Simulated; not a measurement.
# Barriers and T(E) in SiC/Be2C/TaC, part 2 of 5

Is SiC/Be2C/TaC a contact for electrons or for holes? The semiconductor is SiC zinc blende(111), undoped, with its far face capped by hydrogen, and the metal is TaC rock salt(111), with Be2C fluorite(111) between them (whole trilayers). After relaxation the nearest pair at the metal is C–Be at 2.22 Å, at a slant. The common net has a side of 3.097 Å, which strains the semiconductor by +0.0 %, the layer between by +1.1 % and the metal by -2.2 %, against typed lattice constants near PBE's. The first steps treat the bulk crystals alone.

PBE DFT, plane waves, PAW files (the session's first sound run).

So far. Step 2 (The strained electrode, electrode SiC zinc blende(111)): Little changed from the start: no atom moved by 0.005 Å and no cell edge by 0.1 %. Step 3 (Layer spacing of the electrode, electrode TaC rock …): Little changed from the start: no atom moved by 0.005 Å and no cell edge by 0.1 %.

**4. Relaxing the interfaces**

System of this step: SiC/Be2C/TaC. The cell holds 21 atoms: 9 C, 3 Si, 6 Be, 2 Ta and 1 H. Its edges and angles: a = 3.097 Å, b = 3.097 Å, c = 35.382 Å, α = 90.0°, β = 90.0°, γ = 120.0°. Vacuum lies along c.

The bonds at the contact set its dipole, and with it the barrier heights, so the interface is relaxed first in a short slab. The dipole correction removes the field between the unlike outer faces.

File input.yaml:

```yaml
crystal:
  lattice:
    - [3.097, 0.0, 0.0]
    - [-1.5485, 2.6820806755, 0.0]
    - [0.0, 0.0, 35.3824403653]
  atoms:
    - { symbol: C, position: [0.0, 0.0, 0.2261008545] }
    - { symbol: Si, position: [0.33333333, 0.66666667, 0.2439689491] }
    - { symbol: C, position: [0.33333333, 0.66666667, 0.2975732329] }
    - { symbol: Si, position: [0.66666667, 0.33333333, 0.3154413275] }
    - { symbol: C, position: [0.66666667, 0.33333333, 0.3690456113] }
    - { symbol: Si, position: [0.0, 0.0, 0.3869137059] }
    - { symbol: Be, position: [0.33333333, 0.66666667, 0.4191041037] }
    - { symbol: C, position: [0.66666667, 0.33333333, 0.4366254531] }
    - { symbol: Be, position: [0.0, 0.0, 0.4541468024] }
    - { symbol: Be, position: [0.66666667, 0.33333333, 0.4891895011] }
    - { symbol: C, position: [0.0, 0.0, 0.5067108504] }
    - { symbol: Be, position: [0.33333333, 0.66666667, 0.5242321998] }
    - { symbol: Be, position: [0.0, 0.0, 0.5592748985] }
    - { symbol: C, position: [0.33333333, 0.66666667, 0.5767962478] }
    - { symbol: Be, position: [0.66666667, 0.33333333, 0.5943175972] }
    - { symbol: C, position: [0.0, 0.0, 0.6254064647] }
    - { symbol: Ta, position: [0.33333333, 0.66666667, 0.6625296349] }
    - { symbol: C, position: [0.66666667, 0.33333333, 0.6996528051] }
    - { symbol: Ta, position: [0.0, 0.0, 0.7367759753] }
    - { symbol: C, position: [0.33333333, 0.66666667, 0.7738991455] }
    - { symbol: H, position: [0.0, 0.0, 0.195011987] }
kpoints:
  mp_grid: { grid: [8, 8, 1] }
scf:
  occupations: { method: fermi_dirac, width: 0.1 }
  max_iter: 150
hamiltonian:
  xc: pbe
efield:
  axis: 3
  dipole_correction: true
relax:
  f_tol: 0.04
  max_steps: 60
output:
  forces: true
```

Run with:

```sh
$ dft run input.yaml --threads 4 --pin off --max-ram 16384MiB --backend cpu --events-out ev --progress --plain --runs-dir out
```

Numbers of over 12 decimals in the logs are rounded to 6 here.

The log of the run:

```text
[...]
Crystal: 21 atoms, lattice volume = 293.901 Å³
Basis set: ecut = 420 eV, 5699 PW (Γ), exchange–correlation on 48×48×480 points (8 copies of the dense FFT grid, shifted against one another)
Bands: 65, of which v1, the nominal top of the filled ones, is band 44 counted from 1 (43 counted from 0)
Symmetry: 6 space group operations
[...]
k-points: 10 of 64 (time reversal used)
[...]
SCF iter   1: F=—  HF=-24595.862339 eV  |F-HF|=—  |Δ(HF+E_count)|=         —  Δρ=1.43e-2  dr2=1.34e1  ethr=1.77e-3  p=-0.174 e·Å  D=-1.07e-1 V/Å  ΔV_dip=3.79 eV  dr2_dipole=3.70e0  V_vac-E_F(+/−)=6.00/2.21 eV  ⟨swp⟩=11.0  Hψ=4186  notcnv=0  defer=51
efield: sawtooth ramp at fractional position 0.9345 (placed from the atoms, in the widest stretch of the axis that holds none; the zero of the levels goes with the place), width 0.1000; the density the first Hamiltonian is built on has a dipole p = -0.174 e·Å; the dipole correction subtracts the counter field D = -1.07e-1 V/Å, which shifts the + side's vacuum level by +3.79 eV against the − side's; the planar-averaged density in the ramp window peaks in size at 2.2e-4 e/Å³
[...]
SCF iter   2: F=—  HF=-24595.943362 eV  |F-HF|=—  |Δ(HF+E_count)|=   8.10e-2  Δρ=1.35e-2  dr2=1.02e1  ethr=1.77e-3  p=-0.050 e·Å  D=-3.06e-2 V/Å  ΔV_dip=1.08 eV  dr2_dipole=1.60e0  V_vac-E_F(+/−)=6.79/5.71 eV  ⟨swp⟩=3.8  Hψ=1138  notcnv=0  defer=91
[...]
SCF iter  12: F=-24595.554442 eV  HF=-24595.554473 eV  |F-HF|=3.07e-5  |Δ(HF+E_count)|=   3.93e-6  Δρ=6.03e-5  dr2=3.38e-5  ethr=4.33e-8  p=-0.154 e·Å  D=-9.49e-2 V/Å  ΔV_dip=3.36 eV  dr2_dipole=1.57e-7  V_vac-E_F(+/−)=6.69/3.33 eV  ⟨swp⟩=5.9  Hψ=2274  notcnv=0
SCF 1 converged in 12 iterations: F = -24595.554442 eV  dr2 = 3.38e-5
[...]
relax step   1: F+E_penalty+E_count = -24595.55444184 eV  Δ(F+E_penalty+E_count) = +0.000e0 eV  max|allowed force component| = 4.335e0 eV/Å  Δτ_max = 0.0000 Å  (12 SCF iters, dr2 threshold 4.00e-5 eV, accepted)
[...]
SCF iter   1: F=—  HF=-24598.625209 eV  |F-HF|=—  |Δ(HF+E_count)|=         —  Δρ=2.11e-2  dr2=9.75e0  ethr=3.10e-3  p=-0.154 e·Å  D=-9.49e-2 V/Å  ΔV_dip=3.36 eV  dr2_dipole=5.46e0  V_vac-E_F(+/−)=7.06/3.71 eV  ⟨swp⟩=5.8  Hψ=2325  notcnv=0  defer=55
efield: sawtooth ramp at fractional position 0.9345 (handed on by an earlier solve), width 0.1000; the density the first Hamiltonian is built on has a dipole p = -0.154 e·Å; the dipole correction subtracts the counter field D = -9.49e-2 V/Å, which shifts the + side's vacuum level by +3.36 eV against the − side's; the planar-averaged density in the ramp window peaks in size at 5.7e-6 e/Å³
[...]
SCF iter   2: F=—  HF=-24598.253223 eV  |F-HF|=—  |Δ(HF+E_count)|=   3.72e-1  Δρ=9.06e-3  dr2=1.25e0  ethr=3.10e-3  p=-0.172 e·Å  D=-1.06e-1 V/Å  ΔV_dip=3.74 eV  dr2_dipole=4.29e-1  V_vac-E_F(+/−)=6.95/3.21 eV  ⟨swp⟩=2.7  Hψ=1146  notcnv=0  defer=97
[...]
SCF iter   8: F=-24598.161799 eV  HF=-24598.161825 eV  |F-HF|=2.59e-5  |Δ(HF+E_count)|=   1.01e-5  Δρ=8.16e-5  dr2=3.65e-5  ethr=1.15e-7  p=-0.175 e·Å  D=-1.08e-1 V/Å  ΔV_dip=3.81 eV  dr2_dipole=1.28e-9  V_vac-E_F(+/−)=6.95/3.14 eV  ⟨swp⟩=3.7  Hψ=2448  notcnv=0
SCF 2 converged in 8 iterations: F = -24598.161799 eV  dr2 = 3.65e-5
relax step   2: F+E_penalty+E_count = -24598.16179883 eV  Δ(F+E_penalty+E_count) = -2.607e0 eV  max|allowed force component| = 3.422e0 eV/Å  Δτ_max = 0.1945 Å  (8 SCF iters, dr2 threshold 1.00e-4 eV, accepted)
[...]
SCF iter   8: F=-24599.321611 eV  HF=-24599.321649 eV  |F-HF|=3.81e-5  |Δ(HF+E_count)|=   5.29e-6  Δρ=8.71e-5  dr2=4.87e-5  ethr=1.15e-7  p=-0.176 e·Å  D=-1.08e-1 V/Å  ΔV_dip=3.83 eV  dr2_dipole=1.42e-7  V_vac-E_F(+/−)=7.00/3.17 eV  ⟨swp⟩=3.3  Hψ=2328  notcnv=0
SCF 3 converged in 8 iterations: F = -24599.321611 eV  dr2 = 4.87e-5
relax step   3: F+E_penalty+E_count = -24599.32161098 eV  Δ(F+E_penalty+E_count) = -1.160e0 eV  max|allowed force component| = 1.481e0 eV/Å  Δτ_max = 0.1943 Å  (8 SCF iters, dr2 threshold 1.00e-4 eV, accepted)
[...]
relax step   4: F+E_penalty+E_count = -24599.88872754 eV  Δ(F+E_penalty+E_count) = -5.671e-1 eV  max|allowed force component| = 5.281e-1 eV/Å  Δτ_max = 0.1982 Å  (8 SCF iters, dr2 threshold 1.00e-4 eV, accepted)
[...]
relax step   5: F+E_penalty+E_count = -24600.19820849 eV  Δ(F+E_penalty+E_count) = -3.095e-1 eV  max|allowed force component| = 2.953e-1 eV/Å  Δτ_max = 0.2000 Å  (9 SCF iters, dr2 threshold 3.54e-5 eV, accepted)
[...]
relax step   6: F+E_penalty+E_count = -24600.35859783 eV  Δ(F+E_penalty+E_count) = -1.604e-1 eV  max|allowed force component| = 2.488e-1 eV/Å  Δτ_max = 0.2000 Å  (9 SCF iters, dr2 threshold 1.11e-5 eV, accepted)
[...]
relax step   7: F+E_penalty+E_count = -24600.39391070 eV  Δ(F+E_penalty+E_count) = -3.531e-2 eV  max|allowed force component| = 2.661e-1 eV/Å  Δτ_max = 0.2000 Å  (8 SCF iters, dr2 threshold 1.94e-5 eV, accepted)
[...]
relax step   8: F+E_penalty+E_count = -24600.38807903 eV  Δ(F+E_penalty+E_count) = +5.832e-3 eV  max|allowed force component| = 5.150e-1 eV/Å  Δτ_max = 0.0706 Å  (7 SCF iters, dr2 threshold 5.02e-5 eV, rejected (line search))
[...]
relax step   9: F+E_penalty+E_count = -24600.40224854 eV  Δ(F+E_penalty+E_count) = -8.338e-3 eV  max|allowed force component| = 4.174e-2 eV/Å  Δτ_max = 0.0342 Å  (9 SCF iters, accepted)
SCF iter   1: F=—  HF=-24600.406563 eV  |F-HF|=—  |Δ(HF+E_count)|=         —  Δρ=1.74e-3  dr2=1.80e-2  ethr=1.02e-3  p=-0.179 e·Å  D=-1.10e-1 V/Å  ΔV_dip=3.89 eV  dr2_dipole=3.37e-3  V_vac-E_F(+/−)=6.97/3.09 eV  ⟨swp⟩=2.1  Hψ=1170  notcnv=0  defer=113
[...]
SCF iter   8: F=-24600.403383 eV  HF=-24600.403383 eV  |F-HF|=2.42e-8  |Δ(HF+E_count)|=   2.45e-7  Δρ=3.48e-6  dr2=5.90e-8  ethr=1.15e-10  p=-0.179 e·Å  D=-1.10e-1 V/Å  ΔV_dip=3.90 eV  dr2_dipole=9.88e-10  V_vac-E_F(+/−)=6.98/3.08 eV  ⟨swp⟩=5.1  Hψ=2275  notcnv=0
SCF 10 converged in 8 iterations: F = -24600.403383 eV  dr2 = 5.90e-8
relax step  10: F+E_penalty+E_count = -24600.40338331 eV  Δ(F+E_penalty+E_count) = -1.135e-3 eV  max|allowed force component| = 3.298e-2 eV/Å  Δτ_max = 0.0355 Å  (8 SCF iters, accepted)
SCF converged after 8 iterations
Free energy (F): -24600.403383 eV
[...]
Internal energy: -24600.194239 eV  (E = F + TS)
E sigma→0 (E₀):  -24600.298811 eV
Entropy (-TS):   -0.209145 eV (-9.959 meV/atom)
Fermi energy:    5.169613 eV
Dipole field:    D = -0.110329 V/Å  (p = -0.179196 e·Å, saw-weighted, corrected)
Work function:   Φ+ = 6.9846 eV   Φ− = 3.0810 eV
Levels:          The Fermi level and band energies are counted from a zero that moves with the ramp; work functions are not
[...]
--- Forces (eV/Å), atoms counted from 1 ---
  atom   1  C     -0.00000000    -0.00000000    -0.00033966
  atom   2  Si     0.00000000     0.00000000     0.00156829
  atom   3  C     -0.00000000    -0.00000000    -0.00194609
  atom   4  Si     0.00000000     0.00000000     0.00113362
  atom   5  C     -0.00000000    -0.00000000    -0.00137011
  atom   6  Si     0.00000000     0.00000000     0.00291645
  atom   7  Be    -0.00000000    -0.00000000     0.00413327
  atom   8  C      0.00000000     0.00000000    -0.00175969
  atom   9  Be     0.00000000     0.00000000    -0.01237050
  atom  10  Be    -0.00000000    -0.00000000    -0.01565776
  atom  11  C     -0.00000000    -0.00000000     0.02789722
  atom  12  Be     0.00000000     0.00000000    -0.01035392
  atom  13  Be    -0.00000000    -0.00000000    -0.01222365
  atom  14  C     -0.00000000    -0.00000000     0.03298521
  atom  15  Be    -0.00000000    -0.00000000    -0.00431362
  atom  16  C      0.00000000     0.00000000     0.00045573
  atom  17  Ta     0.00000000     0.00000000    -0.00059830
  atom  18  C     -0.00000000    -0.00000000     0.00524598
  atom  19  Ta    -0.00000000    -0.00000000    -0.00141984
  atom  20  C     -0.00000000    -0.00000000    -0.01333465
  atom  21  H      0.00000000     0.00000000    -0.00063241
  max |Σ_I F_I| component: 1.56e-5 eV/Å
--- Relaxed structure (10 steps of the walk, 9 accepted, 0 SCFs on fresh bases) ---
  F+E_penalty+E_count = -24600.40338331 eV   max|allowed force component| = 3.298e-2 eV/Å
  atoms:
    - { symbol: C, position: [-3.172065784274003e-17, 2.6098212810574606e-17, 0.200176] }
    - { symbol: Si, position: [0.333333, 0.666667, 0.217025] }
    - { symbol: C, position: [0.333333, 0.666667, 0.270649] }
    - { symbol: Si, position: [0.666667, 0.333333, 0.288512] }
    - { symbol: C, position: [0.666667, 0.333333, 0.342349] }
    - { symbol: Si, position: [-3.1720657842734523e-17, 2.6098212810584146e-17, 0.359914] }
    - { symbol: Be, position: [0.333333, 0.666667, 0.427004] }
    - { symbol: C, position: [0.666667, 0.333333, 0.442881] }
    - { symbol: Be, position: [-3.172065784274342e-17, 2.6098212810570125e-17, 0.459673] }
    - { symbol: Be, position: [0.666667, 0.333333, 0.497692] }
    - { symbol: C, position: [-3.172065784273611e-17, 2.6098212810580307e-17, 0.513356] }
    - { symbol: Be, position: [0.333333, 0.666667, 0.532612] }
    - { symbol: Be, position: [-3.172065784272234e-17, 2.609821281059256e-17, 0.571560] }
    - { symbol: C, position: [0.333333, 0.666667, 0.583422] }
    - { symbol: Be, position: [0.666667, 0.333333, 0.613017] }
    - { symbol: C, position: [-3.1720657842748254e-17, 2.6098212810562958e-17, 0.650227] }
    - { symbol: Ta, position: [0.333333, 0.666667, 0.682535] }
    - { symbol: C, position: [0.666667, 0.333333, 0.720466] }
    - { symbol: Ta, position: [-3.172065784274249e-17, 2.6098212810570584e-17, 0.760227] }
    - { symbol: C, position: [0.333333, 0.666667, 0.790499] }
    - { symbol: H, position: [-3.172065784274017e-17, 2.609821281057434e-17, 0.168921] }
```

It took 56 s on 4 threads of Arm Neoverse V1, shared host; peak memory 0.8 GiB.

The steps of the relaxation:

```
step  energy less that of the first step (eV)  largest force component (eV/Å)
   1                                   0.0000                          4.3352
   2                                  -2.6074                          3.4220
   3                                  -3.7672                          1.4811
   4                                  -4.3343                          0.5281
   5                                  -4.6438                          0.2953
   6                                  -4.8042                          0.2488
   7                                  -4.8395                          0.2661
   8                                  -4.8336                          0.5150
   9                                  -4.8478                          0.0417
  10                                  -4.8489                          0.0330
```

Relaxation step 8 was tried and not accepted.

Forces are held to the 6 operations that the run works with; a distortion that breaks them can't arise in this run.

The atoms that moved most (Å):

```
atom     dx     dy      dz  length
 Si6  0.000  0.000  -0.955   0.955
 Si2  0.000  0.000  -0.953   0.953
 Si4  0.000  0.000  -0.953   0.953
  C3  0.000  0.000  -0.953   0.953
  C5  0.000  0.000  -0.945   0.945
 H21  0.000  0.000  -0.923   0.923
  C1  0.000  0.000  -0.917   0.917
 C16  0.000  0.000   0.878   0.878
```

Numbers from this step:

| Item | Value |
| --- | --- |
| free energy | -24600.4034 eV |
| Fermi energy | 5.170 eV |
| work function, upper face | 6.985 eV |
| work function, lower face | 3.081 eV |
| dipole moment | -0.1792 e·Å |
| dipole field | -0.1103 V/Å |

The largest force component on a free atom ends at 0.033 eV/Å. The work functions of the outer faces are 3.08 and 6.98 eV.

(Continued in part 3 of 5.)

[Logs are printed without paths, hosts, clocks, repeated set-up lines and the standing remarks that a program may print on its own settings, such as how far it seeks lower states.]

[Hosts, paths, dates, database ids (printed as entryN), source tags and the programs' standing remarks are cut or masked in the printed files.]
